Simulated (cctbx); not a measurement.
## Occupancies in CrPH2O5

Cell a = 6.8340 Å, b = 7.5680 Å, c = 7.2540 Å, α = 90.00°, β = 111.77°, γ = 90.00°; space group C2/c (no. 15); nominal formula CrPH2O5.

Simulated single-crystal data (cctbx): Cu Kα, λ = 1.54184 Å, to d = 0.83 Å, 80 % of the full sphere, strongest reflection 5000 counts, noise from counting, a 2 % proportional error and a noise floor of 8 counts (s.d.); no absorption, and some extinction, which the refinements don't model.

With every site full:

```text
Rint 0.033, 316 unique reflections to 0.83 A
cycle     R1     wR2    GooF  max shift (A)
   1  0.1342  0.2596   7.373   0.08276
   4  0.0349  0.0802   2.279   0.00017
final R1 0.0349 wR2 0.0802 GooF 2.279  parameters 38  data/parameter 8.3
atom        x        y        z      Ueq    occ   su(xyz)  su(Uiso or U11)
Cr1    0.25000  0.75000  0.50000   0.0050  1.000  0.00000  0.0006
P1     0.50000  0.07199  0.75000   0.0177  1.000  0.00029  0.0011
O2     0.50000  0.60843  0.75000   0.0077  1.000  0.00069  0.0025
O3     0.28579  0.04978  0.15863  -0.0058  1.000  0.00045  0.0014  NPD
O4     0.47095  0.80352  0.41850   0.0090  1.000  0.00059  0.0019
H1     0.08724  0.04522  0.69502   0.0129  1.000  0.01050  0.0159
difference map: max 0.74 min -0.98 rms 0.19
Q1    0.2238  0.4974  0.3636    8    0.75  0.42 A from O3
Q2    0.1424  0.4472  0.8402    8    0.67  0.49 A from O3
Q3    0.2285  0.4238  0.8117    8    0.64  0.33 A from O3
Q4    0.1595  0.2044  0.3916    8    0.49  1.56 A from O4
Q5    0.0039  0.0175  0.6791    8    0.42  0.58 A from H1
Q6    0.1989  0.2314  0.9241    8    0.36  0.55 A from Cr1
```

With the occupancies of the suspect sites free, each still typed as its main element:

```text
Rint 0.033, 316 unique reflections to 0.83 A
cycle     R1     wR2    GooF  max shift (A)
   1  0.0998  0.1974   5.627   0.06799
   5  0.0187  0.0405   1.153   0.00011
final R1 0.0187 wR2 0.0405 GooF 1.153  parameters 40  data/parameter 7.9
atom        x        y        z      Ueq    occ   su(xyz)  su(Uiso or U11)
Cr1    0.25000  0.75000  0.50000   0.0058  1.000  0.00000  0.0003
P1     0.50000  0.07214  0.75000   0.0102  0.862  0.00015  0.0007
O2     0.50000  0.60865  0.75000   0.0084  1.000  0.00035  0.0013
O3     0.28608  0.04984  0.15858   0.0018  1.128  0.00022  0.0008
O4     0.47075  0.80381  0.41835   0.0099  1.000  0.00030  0.0010
H1     0.07577  0.04238  0.69503   0.0162  1.000  0.00536  0.0084
su of occupancy P1: 0.006
su of occupancy O3: 0.008
difference map: max 0.42 min -0.60 rms 0.11
Q1    0.1593  0.2045  0.3900    8    0.43  1.57 A from O4
Q2    0.2015  0.2951  0.1700    8    0.36  1.11 A from O4
Q3    0.1547  0.0358  0.3006    8    0.31  0.96 A from H1
Q4    0.1054  0.1324  0.5691    8    0.31  1.22 A from H1
Q5    0.1786  0.2947  0.7853    8    0.30  1.24 A from O3
Q6    0.0864  0.4317  0.8352    8    0.30  0.87 A from O3
```

**Question.** What is the disorder?

X-rays count electrons. P1 refines to 0.862(0.006), or 12.9 electrons; the site truly holds 0.7 P and 0.3 O, 12.9 electrons, which is 0.860 of P; O3 refines to 1.128(0.008), or 9.0 electrons; the site truly holds 0.85 O and 0.15 P, 9.1 electrons, which is 1.131 of O. A value under 1 can't tell vacancies from a lighter guest, and one over 1 needs a heavier guest; chemistry or a second radiation must settle which. Occupancy correlates with U and the scale, and the two elements' form factors differ in shape, so the match is approximate.

Freeing them takes R1 from 0.0349 to 0.0187 and GooF from 2.28 to 1.15.

The model is made up (kin elements in a known structure type, no relaxation), so it says nothing on whether the phase exists.

Run times and hardware (cctbx, CrPH2O5), all on 1 thread of Arm Neoverse V2, shared host:

| run | wall time |
| --- | --- |
| refinement (altered settings) | 0.52 s |
| refinement | 0.56 s |

[Middle refinement cycles are left out of these outputs.]

[Logs are printed without paths, hosts, clocks, repeated set-up lines and the standing remarks that a program may print on its own settings, such as how far it seeks lower states.]
